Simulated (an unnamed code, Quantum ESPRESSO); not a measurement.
# 2H-MoOS, 1 layer against a metal electrode, part 3 of 5

Wanted: the capacitance of 2H-MoOS, 1 layer by the effective screening medium.

Quantum ESPRESSO 7.5; plane-wave DFT, PBE, GBRV ultrasoft pseudopotentials; geometry by the unnamed code with PAW datasets.

So far. Step 3 (SCF with pw.x: charge -0.0234 e): Gauss's law asks for a slope of 180.95 q/A = -0.543 eV/Å in the gap; the run gives -0.544. Step 4 (SCF with pw.x: charge -0.0117 e): The electrode's potential over the Fermi level goes from 3.123 to 4.402 eV, the far face's from 3.805 to 3.861 eV.

### 5. Ground state

Contents of q2.in:

```
&control
  prefix = 'q2'
  outdir = './out'
  pseudo_dir = './pseudo'
  calculation = 'scf'
  tprnfor = .true.
/
&system
  ibrav = 0
  nat = 3
  ntyp = 3
  ecutwfc = 40
  ecutrho = 200
  occupations = 'smearing'
  smearing = 'fd'
  degauss = 0.004
  assume_isolated = 'esm'
  esm_bc = 'bc3'
  tot_charge = 0.0
/
&electrons
  conv_thr = 1e-08
  mixing_beta = 0.4
  electron_maxstep = 120
  mixing_mode = 'local-TF'
  startingpot = 'file'
/
ATOMIC_SPECIES
  S   32.0600  s_pbe_v1.4.uspp.F.UPF
  Mo  95.9500  mo_pbe_v1.uspp.F.UPF
  O   15.9990  o_pbe_v1.2.uspp.F.UPF
CELL_PARAMETERS angstrom
  3.00010690868594 -0.00000000000000 0.00000000000000
  -1.50005345434297 2.59816879699122 -0.00000000000000
  0.00000000000000 -0.00000000000000 18.86181589240000
ATOMIC_POSITIONS crystal
  S   0.333333333333 0.666666666667 0.085429401445
  Mo  -0.000000000000 -0.000000000000 0.171779333538
  O   0.333333333333 0.666666666667 0.232673586847
K_POINTS automatic
  36 36 1 0 0 0
```

On the command line:

```sh
> cp -r out/q1.save out/q2.save
> OMP_NUM_THREADS=1 mpirun -n 4 pw.x -nk 4 -in q2.in > q2.out
```

The log of the run:

```text
[banner, memory and clock lines left out]
Program PWSCF v.7.5 starts
[...]
Message from routine setup:
[...]
number of electrons       =        26.00
     number of Kohn-Sham states=           17
     kinetic-energy cutoff     =      40.0000  Ry
     charge density cutoff     =     200.0000  Ry
[...]
number of k points=   127  Fermi-Dirac smearing, width (Ry)=  0.0040
[...]
Dense  grid:    47363 G-vectors     FFT dimensions: (  25,  25, 162)
[...]
The initial density is read from file :
[...]
negative rho (up, down):  2.858E-03 0.000E+00
     Starting wfcs are   21 randomized atomic wfcs
[...]
negative rho (up, down):  2.753E-03 0.000E+00
[...]
estimated scf accuracy    <       0.00438726 Ry
[...]
negative rho (up, down):  2.580E-03 0.000E+00
[...]
estimated scf accuracy    <       0.00207584 Ry
[...]
negative rho (up, down):  2.481E-03 0.000E+00
[...]
estimated scf accuracy    <       0.00025126 Ry
[...]
negative rho (up, down):  2.451E-03 0.000E+00
[...]
estimated scf accuracy    <       0.00010439 Ry
[...]
negative rho (up, down):  2.369E-03 0.000E+00
[...]
estimated scf accuracy    <       0.00010410 Ry
[...]
negative rho (up, down):  2.386E-03 0.000E+00
[...]
estimated scf accuracy    <       0.00001061 Ry
[...]
negative rho (up, down):  2.440E-03 0.000E+00
[...]
estimated scf accuracy    <       0.00002187 Ry
[...]
negative rho (up, down):  2.586E-03 0.000E+00
[...]
estimated scf accuracy    <       0.00000530 Ry
[...]
negative rho (up, down):  2.588E-03 0.000E+00
[...]
estimated scf accuracy    <       0.00000598 Ry
[...]
negative rho (up, down):  2.596E-03 0.000E+00
[...]
estimated scf accuracy    <       0.00000605 Ry
[...]
negative rho (up, down):  2.730E-03 0.000E+00
[...]
estimated scf accuracy    <       0.00000522 Ry
[...]
negative rho (up, down):  2.743E-03 0.000E+00
[...]
estimated scf accuracy    <       0.00000075 Ry
[...]
negative rho (up, down):  2.735E-03 0.000E+00
[...]
estimated scf accuracy    <       0.00000077 Ry
[...]
negative rho (up, down):  2.836E-03 0.000E+00
[...]
estimated scf accuracy    <       0.00000071 Ry
[...]
negative rho (up, down):  2.867E-03 0.000E+00
[...]
estimated scf accuracy    <       0.00000009 Ry
[...]
negative rho (up, down):  2.874E-03 0.000E+00
[...]
estimated scf accuracy    <       0.00000012 Ry
[...]
negative rho (up, down):  2.876E-03 0.000E+00
[...]
estimated scf accuracy    <       0.00000003 Ry
[...]
negative rho (up, down):  2.888E-03 0.000E+00
[...]
the Fermi energy is    -6.1508 ev
!    total energy              =    -195.87958420 Ry
     estimated scf accuracy    <          6.8E-09 Ry
     smearing contrib. (-TS)   =      -0.00000011 Ry
     internal energy E=F+TS    =    -195.87958410 Ry
[...]
one-electron contribution =   -6600.15377468 Ry
     hartree contribution      =    3295.09262036 Ry
     xc contribution           =     -35.07042767 Ry
     ewald contribution        =    3144.25199789 Ry
     convergence has been achieved in  18 iterations
     negative rho (up, down):  2.888E-03 0.000E+00
[...]
Total force =     0.000947     Total SCF correction =     0.000178
[...]
```

This step gave:

```
Fermi energy                                                   : -6.151 eV
vacuum line at the lower end of the cell, over the Fermi level : 4.373 eV
slope of the potential above                                   : 8.97e-5 eV/Å
vacuum line at the upper end of the cell, over the Fermi level : 6.151 eV
```

The run needed 18 iterations to bring the estimated error under 1e-08 Ry.

The electrode's potential over the Fermi level goes from 4.402 to 6.151 eV, the far face's from 3.861 to 4.373 eV. The neutral sheet has a gap, in which the smearing places the Fermi level.

### 6. SCF with pw.x: charge 0.0117 e

q3.in, as its differences from the input of step 5:

```diff
@@ -1,3 +1,3 @@
 &control
-  prefix = 'q2'
+  prefix = 'q3'
   outdir = './out'
@@ -18,3 +18,3 @@
   esm_bc = 'bc3'
-  tot_charge = 0.0
+  tot_charge = 0.0117
 /
```

On the command line:

```sh
> cp -r out/q2.save out/q3.save
> OMP_NUM_THREADS=1 mpirun -n 4 pw.x -nk 4 -in q3.in > q3.out
```

The log of the run:

```text
[banner, memory and clock lines left out]
Program PWSCF v.7.5 starts
[...]
Message from routine setup:
[...]
number of electrons       =        25.99
     number of Kohn-Sham states=           17
     kinetic-energy cutoff     =      40.0000  Ry
     charge density cutoff     =     200.0000  Ry
[...]
number of k points=   127  Fermi-Dirac smearing, width (Ry)=  0.0040
[...]
Dense  grid:    47363 G-vectors     FFT dimensions: (  25,  25, 162)
[...]
The initial density is read from file :
[...]
negative rho (up, down):  2.887E-03 0.000E+00
     Starting wfcs are   21 randomized atomic wfcs
[...]
negative rho (up, down):  2.766E-03 0.000E+00
[...]
estimated scf accuracy    <       0.00484254 Ry
[...]
negative rho (up, down):  2.575E-03 0.000E+00
[...]
estimated scf accuracy    <       0.00221895 Ry
[...]
negative rho (up, down):  2.467E-03 0.000E+00
[...]
estimated scf accuracy    <       0.00028204 Ry
[...]
negative rho (up, down):  2.440E-03 0.000E+00
[...]
estimated scf accuracy    <       0.00011359 Ry
[...]
negative rho (up, down):  2.351E-03 0.000E+00
[...]
estimated scf accuracy    <       0.00012132 Ry
[...]
negative rho (up, down):  2.365E-03 0.000E+00
[...]
estimated scf accuracy    <       0.00001130 Ry
[...]
negative rho (up, down):  2.429E-03 0.000E+00
[...]
estimated scf accuracy    <       0.00002711 Ry
[...]
negative rho (up, down):  2.591E-03 0.000E+00
[...]
estimated scf accuracy    <       0.00000615 Ry
[...]
negative rho (up, down):  2.599E-03 0.000E+00
[...]
estimated scf accuracy    <       0.00000699 Ry
[...]
negative rho (up, down):  2.700E-03 0.000E+00
[...]
estimated scf accuracy    <       0.00000685 Ry
[...]
negative rho (up, down):  2.759E-03 0.000E+00
[...]
estimated scf accuracy    <       0.00000144 Ry
[...]
negative rho (up, down):  2.749E-03 0.000E+00
[...]
estimated scf accuracy    <       0.00000110 Ry
[...]
negative rho (up, down):  2.843E-03 0.000E+00
[...]
estimated scf accuracy    <       0.00000085 Ry
[...]
negative rho (up, down):  2.893E-03 0.000E+00
[...]
estimated scf accuracy    <       0.00000017 Ry
[...]
negative rho (up, down):  2.890E-03 0.000E+00
[...]
estimated scf accuracy    <       0.00000007 Ry
[...]
negative rho (up, down):  2.907E-03 0.000E+00
[...]
estimated scf accuracy    <       0.00000005 Ry
[...]
negative rho (up, down):  2.902E-03 0.000E+00
[...]
estimated scf accuracy    <       0.00000003 Ry
[...]
negative rho (up, down):  2.907E-03 0.000E+00
[...]
estimated scf accuracy    <       0.00000001 Ry
[...]
negative rho (up, down):  2.916E-03 0.000E+00
[...]
the Fermi energy is    -7.8745 ev
!    total energy              =    -195.87337850 Ry
     estimated scf accuracy    <          3.8E-09 Ry
     smearing contrib. (-TS)   =      -0.00012044 Ry
     internal energy E=F+TS    =    -195.87325806 Ry
[...]
one-electron contribution =   -6597.83747087 Ry
     hartree contribution      =    3292.77334030 Ry
     xc contribution           =     -35.06112537 Ry
     ewald contribution        =    3144.25199789 Ry
     convergence has been achieved in  19 iterations
     negative rho (up, down):  2.916E-03 0.000E+00
[...]
Total force =     0.004138     Total SCF correction =     0.000139
[...]
```

This step gave:

```
Fermi energy                                                   : -7.875 eV
vacuum line at the lower end of the cell, over the Fermi level : 4.874 eV
slope of the potential above                                   : 0.2722 eV/Å
vacuum line at the upper end of the cell, over the Fermi level : 7.875 eV
```

The electrode's potential over the Fermi level goes from 6.151 to 7.875 eV, the far face's from 4.373 to 4.874 eV. The neutral sheet has a gap, in which the smearing places the Fermi level.

### 7. Ground state: charge 0.0234 e

q4.in, as its differences from the input of step 6:

```diff
@@ -1,3 +1,3 @@
 &control
-  prefix = 'q3'
+  prefix = 'q4'
   outdir = './out'
@@ -18,3 +18,3 @@
   esm_bc = 'bc3'
-  tot_charge = 0.0117
+  tot_charge = 0.0234
 /
```

On the command line:

```sh
> cp -r out/q3.save out/q4.save
> OMP_NUM_THREADS=1 mpirun -n 4 pw.x -nk 4 -in q4.in > q4.out
```

The log of the run:

```text
[banner, memory and clock lines left out]
Program PWSCF v.7.5 starts
[...]
Message from routine setup:
[...]
number of electrons       =        25.98
     number of Kohn-Sham states=           17
     kinetic-energy cutoff     =      40.0000  Ry
     charge density cutoff     =     200.0000  Ry
[...]
number of k points=   127  Fermi-Dirac smearing, width (Ry)=  0.0040
[...]
Dense  grid:    47363 G-vectors     FFT dimensions: (  25,  25, 162)
[...]
The initial density is read from file :
[...]
negative rho (up, down):  2.915E-03 0.000E+00
     Starting wfcs are   21 randomized atomic wfcs
[...]
negative rho (up, down):  2.791E-03 0.000E+00
[...]
estimated scf accuracy    <       0.00492713 Ry
[...]
negative rho (up, down):  2.600E-03 0.000E+00
[...]
estimated scf accuracy    <       0.00221567 Ry
[...]
negative rho (up, down):  2.490E-03 0.000E+00
[...]
estimated scf accuracy    <       0.00028559 Ry
[...]
negative rho (up, down):  2.465E-03 0.000E+00
[...]
estimated scf accuracy    <       0.00011477 Ry
[...]
negative rho (up, down):  2.379E-03 0.000E+00
[...]
estimated scf accuracy    <       0.00012332 Ry
[...]
negative rho (up, down):  2.395E-03 0.000E+00
[...]
estimated scf accuracy    <       0.00001089 Ry
[...]
negative rho (up, down):  2.457E-03 0.000E+00
[...]
estimated scf accuracy    <       0.00002810 Ry
[...]
negative rho (up, down):  2.622E-03 0.000E+00
[...]
estimated scf accuracy    <       0.00000690 Ry
[...]
negative rho (up, down):  2.626E-03 0.000E+00
[...]
estimated scf accuracy    <       0.00000667 Ry
[...]
negative rho (up, down):  2.681E-03 0.000E+00
[...]
estimated scf accuracy    <       0.00000677 Ry
[...]
negative rho (up, down):  2.771E-03 0.000E+00
[...]
estimated scf accuracy    <       0.00000388 Ry
[...]
negative rho (up, down):  2.822E-03 0.000E+00
[...]
estimated scf accuracy    <       0.00000101 Ry
[...]
negative rho (up, down):  2.791E-03 0.000E+00
[...]
estimated scf accuracy    <       0.00000053 Ry
[...]
negative rho (up, down):  2.850E-03 0.000E+00
[...]
estimated scf accuracy    <       0.00000045 Ry
[...]
negative rho (up, down):  2.851E-03 0.000E+00
[...]
estimated scf accuracy    <       0.00000197 Ry
[...]
negative rho (up, down):  2.879E-03 0.000E+00
[...]
estimated scf accuracy    <       0.00000016 Ry
[...]
negative rho (up, down):  2.900E-03 0.000E+00
[...]
estimated scf accuracy    <       0.00000030 Ry
[...]
negative rho (up, down):  2.906E-03 0.000E+00
[...]
estimated scf accuracy    <       0.00000011 Ry
[...]
negative rho (up, down):  2.928E-03 0.000E+00
[...]
estimated scf accuracy    <       0.00000017 Ry
[...]
negative rho (up, down):  2.938E-03 0.000E+00
[...]
estimated scf accuracy    <       0.00000002 Ry
[...]
negative rho (up, down):  2.941E-03 0.000E+00
[...]
the Fermi energy is    -9.1375 ev
!    total energy              =    -195.86605897 Ry
     estimated scf accuracy    <          5.9E-09 Ry
     smearing contrib. (-TS)   =      -0.00017536 Ry
     internal energy E=F+TS    =    -195.86588361 Ry
[...]
one-electron contribution =   -6595.51092585 Ry
     hartree contribution      =    3290.44470731 Ry
     xc contribution           =     -35.05166297 Ry
     ewald contribution        =    3144.25199789 Ry
     convergence has been achieved in  21 iterations
     negative rho (up, down):  2.941E-03 0.000E+00
[...]
Total force =     0.008807     Total SCF correction =     0.000390
[...]
```

Numbers from this step:

| Property | Result |
| --- | --- |
| Fermi energy | -9.137 eV |
| vacuum line at the lower end of the cell, over the Fermi level | 4.908 eV |
| slope of the potential above | 0.5444 eV/Å |
| vacuum line at the upper end of the cell, over the Fermi level | 9.138 eV |

The electrode's potential over the Fermi level goes from 7.875 to 9.138 eV, the far face's from 4.874 to 4.908 eV.

### 8. SCF with pw.x: charge 0.0469 e

q5.in, as its differences from the input of step 7:

```diff
@@ -1,3 +1,3 @@
 &control
-  prefix = 'q4'
+  prefix = 'q5'
   outdir = './out'
@@ -18,3 +18,3 @@
   esm_bc = 'bc3'
-  tot_charge = 0.0234
+  tot_charge = 0.0469
 /
```

On the command line:

```sh
> cp -r out/q4.save out/q5.save
> OMP_NUM_THREADS=1 mpirun -n 4 pw.x -nk 4 -in q5.in > q5.out
```

The log of the run:

```text
[banner, memory and clock lines left out]
Program PWSCF v.7.5 starts
[...]
Message from routine setup:
[...]
number of electrons       =        25.95
     number of Kohn-Sham states=           17
     kinetic-energy cutoff     =      40.0000  Ry
     charge density cutoff     =     200.0000  Ry
[...]
number of k points=   127  Fermi-Dirac smearing, width (Ry)=  0.0040
[...]
Dense  grid:    47363 G-vectors     FFT dimensions: (  25,  25, 162)
[...]
The initial density is read from file :
[...]
negative rho (up, down):  2.939E-03 0.000E+00
     Starting wfcs are   21 randomized atomic wfcs
[...]
negative rho (up, down):  2.709E-03 0.000E+00
[...]
estimated scf accuracy    <       0.02096976 Ry
[...]
negative rho (up, down):  2.518E-03 0.000E+00
[...]
estimated scf accuracy    <       0.00911451 Ry
[...]
negative rho (up, down):  2.446E-03 0.000E+00
[...]
estimated scf accuracy    <       0.00123973 Ry
[...]
negative rho (up, down):  2.271E-03 0.000E+00
[...]
estimated scf accuracy    <       0.00041488 Ry
[...]
negative rho (up, down):  2.163E-03 0.000E+00
[...]
estimated scf accuracy    <       0.00033840 Ry
[...]
negative rho (up, down):  2.034E-03 0.000E+00
[...]
estimated scf accuracy    <       0.00004817 Ry
[...]
negative rho (up, down):  2.123E-03 0.000E+00
[...]
estimated scf accuracy    <       0.00014222 Ry
[...]
negative rho (up, down):  2.445E-03 0.000E+00
[...]
estimated scf accuracy    <       0.00002552 Ry
[...]
negative rho (up, down):  2.456E-03 0.000E+00
[...]
estimated scf accuracy    <       0.00004043 Ry
[...]
negative rho (up, down):  2.535E-03 0.000E+00
[...]
estimated scf accuracy    <       0.00004236 Ry
[...]
negative rho (up, down):  2.778E-03 0.000E+00
[...]
estimated scf accuracy    <       0.00000912 Ry
[...]
negative rho (up, down):  2.767E-03 0.000E+00
[...]
estimated scf accuracy    <       0.00000312 Ry
[...]
negative rho (up, down):  2.777E-03 0.000E+00
[...]
estimated scf accuracy    <       0.00000361 Ry
[...]
negative rho (up, down):  2.812E-03 0.000E+00
[...]
estimated scf accuracy    <       0.00000220 Ry
[...]
negative rho (up, down):  2.920E-03 0.000E+00
[...]
estimated scf accuracy    <       0.00000069 Ry
[...]
negative rho (up, down):  2.941E-03 0.000E+00
[...]
estimated scf accuracy    <       0.00000036 Ry
[...]
negative rho (up, down):  2.968E-03 0.000E+00
[...]
estimated scf accuracy    <       0.00000013 Ry
[...]
negative rho (up, down):  2.982E-03 0.000E+00
[...]
estimated scf accuracy    <       0.00000006 Ry
[...]
negative rho (up, down):  2.985E-03 0.000E+00
[...]
estimated scf accuracy    <       0.00000001 Ry
[...]
negative rho (up, down):  2.987E-03 0.000E+00
[...]
estimated scf accuracy    <       0.00000001 Ry
[...]
negative rho (up, down):  2.987E-03 0.000E+00
[...]
the Fermi energy is   -11.6535 ev
!    total energy              =    -195.84809788 Ry
     estimated scf accuracy    <          3.1E-09 Ry
     smearing contrib. (-TS)   =      -0.00022457 Ry
     internal energy E=F+TS    =    -195.84787331 Ry
[...]
one-electron contribution =   -6590.81871890 Ry
     hartree contribution      =    3285.75113164 Ry
     xc contribution           =     -35.03228394 Ry
     ewald contribution        =    3144.25199789 Ry
     convergence has been achieved in  21 iterations
     negative rho (up, down):  2.987E-03 0.000E+00
[...]
Total force =     0.018110     Total SCF correction =     0.000148
[...]
```

Read from the output:

| Item | Value |
| --- | --- |
| Fermi energy | -11.65 eV |
| vacuum line at the lower end of the cell, over the Fermi level | 4.953 eV |
| slope of the potential above | 1.091 eV/Å |
| vacuum line at the upper end of the cell, over the Fermi level | 11.65 eV |

The electrode's potential over the Fermi level goes from 9.138 to 11.654 eV, the far face's from 4.908 to 4.953 eV.

Gauss's law asks for a slope of 180.95 q/A = 1.089 eV/Å in the gap; the run gives 1.091.

Each curve counts from the Fermi level of its own run.

The runs together. The potential energy by z:

```
z (Å)  potential at -0.0234 e (eV)  potential at -0.0117 e (eV)  potential at 0 e (eV)  potential at 0.0117 e (eV)  potential at 0.0234 e (eV)  potential at 0.0469 e (eV)
   -9                         3.81                         3.86                   4.37                        4.87                        4.91                        4.95
   -8                         3.81                         3.86                   4.37                        4.87                        4.91                        4.95
   -7                         3.81                         3.86                   4.37                        4.87                        4.91                        4.95
   -6                         3.81                         3.86                   4.37                        4.87                        4.91                        4.95
   -5                         3.81                         3.86                   4.37                        4.87                        4.91                        4.95
   -4                         3.81                         3.86                   4.37                        4.87                        4.91                        4.95
   -3                         3.81                         3.86                   4.37                        4.87                        4.91                        4.95
   -2                         3.80                         3.86                   4.37                        4.87                        4.91                        4.95
   -1                         3.79                         3.84                   4.36                        4.86                        4.89                        4.94
    0                         3.46                         3.51                   4.02                        4.53                        4.56                        4.61
    1                        -4.43                        -4.38                  -3.86                       -3.36                       -3.32                       -3.28
    2                        -12.4                        -12.3                  -11.8                       -11.3                       -11.3                       -11.2
    3                        -28.0                        -28.0                  -27.5                       -27.0                       -26.9                       -26.9
    4                        -11.1                        -11.1                  -10.5                       -10.0                       -9.98                       -9.92
    5                         2.50                         2.65                   3.25                        3.84                        3.96                        4.17
    6                         4.90                         5.26                   6.08                        6.88                        7.22                        7.87
    7                         4.44                         5.06                   6.15                        7.21                        7.81                        9.00
    8                         3.90                         4.79                   6.15                        7.49                        8.36                        10.1
    9                         3.36                         4.52                   6.15                        7.76                        8.90                        11.2
```

[end of part 3 of 5]

[Logs are printed without paths, hosts, clocks, repeated set-up lines and the standing remarks that a program may print on its own settings, such as how far it seeks lower states.]

[Hosts, paths, dates, database ids (printed as entryN), source tags and the programs' standing remarks are cut or masked in the printed files.]

[Maps of the electrostatic potential energy from the unnamed code leave out the sawtooth potential of an applied field or a dipole correction, so their vacuum need not be flat; planar profiles and work functions include it.]
